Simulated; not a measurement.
# Relaxation energies, trap level and residence time of an excess hole in a model of sodium silicate glass

## Problem

Irradiation leaves holes in silicate glass, and those that become trapped can colour it. Whether a hole is trapped depends on how much energy the network gains by rearranging around it. The system here is a periodic 84-atom model of glassy 64SiO₂–36Na₂O (mol %). One electron is removed from the cell, a uniform background compensates the charge, and the atoms relax.

Let $R_0$ be the relaxed structure of the neutral cell and $R_q$ that of the charged cell. Each cell is computed on both structures. All energies and levels below are computed with the PBE functional, at the zone centre alone and without finite-size corrections.

| quantity | symbol | value | unit | origin |
| --- | --- | --- | --- | --- |
| energy of the neutral cell on its own structure R₀, less −67362 eV | $E_0(R_0)$ | −0.37222 | eV | computed [1] |
| energy of the charged cell on R₀ (first step of its relaxation), same zero | $E_q(R_0)$ | −3.69462 | eV | computed [1] |
| energy of the charged cell on its relaxed structure R_q | $E_q(R_q)$ | −3.89994 | eV | computed [1] |
| energy of the neutral cell on R_q | $E_0(R_q)$ | 0.57980 | eV | computed [1] |
| highest filled level of the neutral cell on R₀, on the runs' scale (zero at the mean electrostatic potential) | $\epsilon_0(R_0)$ | 3.5141 | eV | computed [1] |
| highest filled level of the neutral cell on R_q | $\epsilon_0(R_q)$ | 5.3212 | eV | computed [1] |
| the same level in the charged cell on R_q (now empty in one spin) | $\epsilon_q(R_q)$ | 3.7048 | eV | computed [1] |
| distance from the highest filled to the lowest empty level of the neutral cell on R₀, zone centre (either may be an isolated state) | $E_g$ | 3.62 | eV | computed [1] |
| temperature | $T$ | 300 | K | chosen condition |
| attempt frequency | $\nu$ | 1.00×10¹³ | 1/s | assumed, of the order of a lattice vibration |
| unscreened image energy of a unit point charge in this cell, αe²/(8πε₀V^(1/3)) | $u$ | 1.97 | eV | from the cell, by an Ewald sum |

[1] Computed: unnamed code, Kohn-Sham DFT, PBE, PAW, plane waves.

Constants: $k_B$ = 8.6173×10⁻⁵ eV/K.

1. Find the energy the charged cell gains by relaxing, and the strain energy this leaves in the neutral network.
2. Find how far the vertical level of the hole moves between the two structures, and compare this with the move of the one-electron eigenvalue.
3. Test whether the midpoint of two eigenvalues reproduces the vertical energy of the trapped state.
4. Estimate how long the hole stays at 300 K, and judge how firm that time is.

## Two relaxation energies from four total energies

The charged cell gains $\lambda_q$ on going from $R_0$ to $R_q$, and the neutral cell pays $\lambda_0$ for the same displacement:

$$\lambda_q=E_q(R_0)-E_q(R_q)=-3.69462-(-3.89994)=0.205\ \text{eV}$$

$$\lambda_0=E_0(R_q)-E_0(R_0)=0.57980-(-0.37222)=0.952\ \text{eV}$$

If both energies were parabolas along the path, with stiffnesses $k_q$ and $k_0$ and minima a distance $Q$ apart, then $\lambda_q=\tfrac12k_qQ^2$ and $\lambda_0=\tfrac12k_0Q^2$. Equal stiffness would make them equal.

The spin moments show where the hole sits on $R_q$.

Atoms with the largest spin moments in the charged, relaxed cell (moments in spheres about the atoms) (computed: unnamed code, Kohn-Sham DFT, PBE, PAW, plane waves):

| atom | moment (μB) | share of the summed magnitudes |
| --- | --- | --- |
| O | 0.29 | 0.37 |
| O | 0.25 | 0.32 |
| O | 0.12 | 0.16 |

Three oxygen atoms carry most of the moment, so the relaxed hole is localised, though not on a single atom.

## The move of the vertical level

The vertical level is the energy difference between $N$ and $N-1$ electrons at fixed atoms, $V=E(N)-E(N-1)$. It is minus the energy needed to remove an electron.

$$V(R_0)=-0.37222-(-3.69462)=3.3224\ \text{eV}$$

$$V(R_q)=0.57980-(-3.89994)=4.4797\ \text{eV}$$

Subtracting the definitions gives an identity, which requires no parabolas:

$$V(R_q)-V(R_0)=\lambda_q+\lambda_0=0.205+0.952=1.16\ \text{eV}$$

The level therefore rises by about a third of the computed one-electron gap. The eigenvalue of the neutral cell moves further:

$$\Delta\epsilon=\epsilon_0(R_q)-\epsilon_0(R_0)=5.3212-3.5141=1.81\ \text{eV}$$

The two moves differ because an eigenvalue is a derivative of the energy, while $V$ is a finite difference.

## From eigenvalues to a vertical energy

Janak's theorem, $\partial E/\partial f=\epsilon$, gives the vertical energy as an integral over the occupation $f$ of the level at fixed atoms. If $\epsilon$ is linear in $f$, the integral is the mean of its end values:

$$V=\int_0^1\epsilon(f)\,df\approx V_{\rm SJ}=\frac{\epsilon_0(R_q)+\epsilon_q(R_q)}{2}$$

$$V_{\rm SJ}=\frac{5.3212+3.7048}{2}=4.5130\ \text{eV}$$

The difference of the end values is the mean curvature of the energy:

$$U=\epsilon_0(R_q)-\epsilon_q(R_q)=5.3212-3.7048=1.62\ \text{eV}$$

Two terms of opposite sign make up $U$. The self-interaction of the localised state raises it. The interaction with images and background adds $-u(1-f)^2/\varepsilon_\infty$ to the energy, where $\varepsilon_\infty$ is the electronic dielectric constant, and so contributes $-2u/\varepsilon_\infty$ to the curvature. This image term is linear in $f$ once differentiated, so it does not spoil the midpoint rule.

On the unrelaxed structure the eigenvalue lies much closer to the vertical level:

$$\delta(R_0)=\epsilon_0(R_0)-V(R_0)=3.5141-3.3224=0.19\ \text{eV}$$

## Thermal release

Release is modelled as an activated return to the frontier level of the unrelaxed network, at a cost of $\lambda_q$. With an assumed attempt frequency $\nu$ of the order of a lattice vibration,

$$\tau=\frac{1}{\nu}\,e^{\lambda_q/k_BT}=\frac{1}{1.00\times10^{13}\ \text{s}^{-1}}\exp\!\left(\frac{0.205}{8.6173\times10^{-5}\times300}\right)=2.8\times10^{-10}\ \text{s}$$

At this temperature, each 0.06 eV added to the barrier lengthens the time about tenfold.

## What the comparisons establish

| quantity | model | reference value | unit | model less reference |
| --- | --- | --- | --- | --- |
| vertical level on R_q: midpoint of two eigenvalues against the difference of total energies | 4.5130 | 4.4797 (a) | eV | +0.033 |
| the neutral cell's eigenvalue alone against the same difference | 5.3212 | 4.4797 (a) | eV | +0.841 |
| relaxation energy of the charged cell against the strain energy of the neutral one (equal for equal parabolas) | 0.205 | 0.952 (a) | eV | −0.747 (−78 %) |

(a) Full calculation, as in [1].

The midpoint gives the vertical energy to 0.033 eV, whereas the filled eigenvalue alone is too high by 0.841 eV, essentially half of $U$. The references are total-energy differences from the same runs, so the agreement tests the linearity of $\epsilon(f)$ and not the functional. The small excess can be read as a bend: a term $cf^2$ in $\epsilon$ makes the midpoint too high by $c/6$, which puts $c$ near 0.2 eV, small beside $U$.

The relaxation energies, by contrast, are far from equal. Different stiffness alone would require the neutral network to be between four and five times as stiff as the charged one, which is implausible when one electron is missing from the whole cell. The other explanation is that the hole on $R_0$ occupies a more extended state, lying below the trapped state's own parabola. The full calculation of the charged cell on $R_0$ shows such an extended state: the spin moment is shared, unevenly, among many oxygen atoms, none of which holds more than about 0.07 μB. The eigenvalues agree with this: the filled level exceeds the vertical one by only 0.19 eV on $R_0$, against 0.841 eV on $R_q$.

How far the hole spreads on $R_0$ also governs the finite-size error of $\lambda_q$. For a hole already localised on $R_0$, $\lambda_q$ lacks $u(1/\varepsilon_\infty-1/\varepsilon_s)$, where $\varepsilon_s$ is the static dielectric constant. For a hole spread over the cell, $\lambda_q$ is too large by about $u/\varepsilon_s$. The dielectric constants of this model were not computed. Rough values for such a glass, $\varepsilon_\infty$ a little above 2 and $\varepsilon_s$ near 8, make the first correction about +0.6 eV and the second about −0.2 eV. A hole shared unevenly among many oxygen atoms lies between these limits. The strain energy $\lambda_0$ lacks the first term in either case, because the neutral cell on $R_q$ keeps the ionic polarisation. The correction therefore cannot remove the inequality.

For the residence time the consequence is severe. One limit leaves almost no barrier, and the other lengthens the stay to the order of seconds. PBE also spreads holes too widely and understates both relaxation energies, and the frontier level of a small cell need not be a level at which holes are mobile; both effects would lengthen the true stay. The computed $2.8\times10^{-10}$ s is thus the result of the uncorrected barrier, neither a lower bound nor a lifetime for the glass, in which other sites would give other traps.

Wall times in the study that this comes from, which may hold more runs than are used here (Na10Si9O23, 84 atoms, k-mesh 1×1×1, cutoff 420 eV), all on 4 threads of AMD EPYC 9R45 (Zen 5), shared host:

| run | level | charge | runs | wall time |
| --- | --- | --- | --- | --- |
| relaxation of atoms | PBE | 0 | 1 | 38 s |
| SCF and DOS | PBE | 0 | 2 | 5.3 to 5.5 s each |
| relaxation of atoms | PBE, spin-polarised | -1 | 1 | 23 s |
| SCF and DOS | PBE, spin-polarised | +1 | 2 | 17 to 31 s each |
| relaxation of atoms | PBE, spin-polarised | +1 | 1 | 2.3 min |
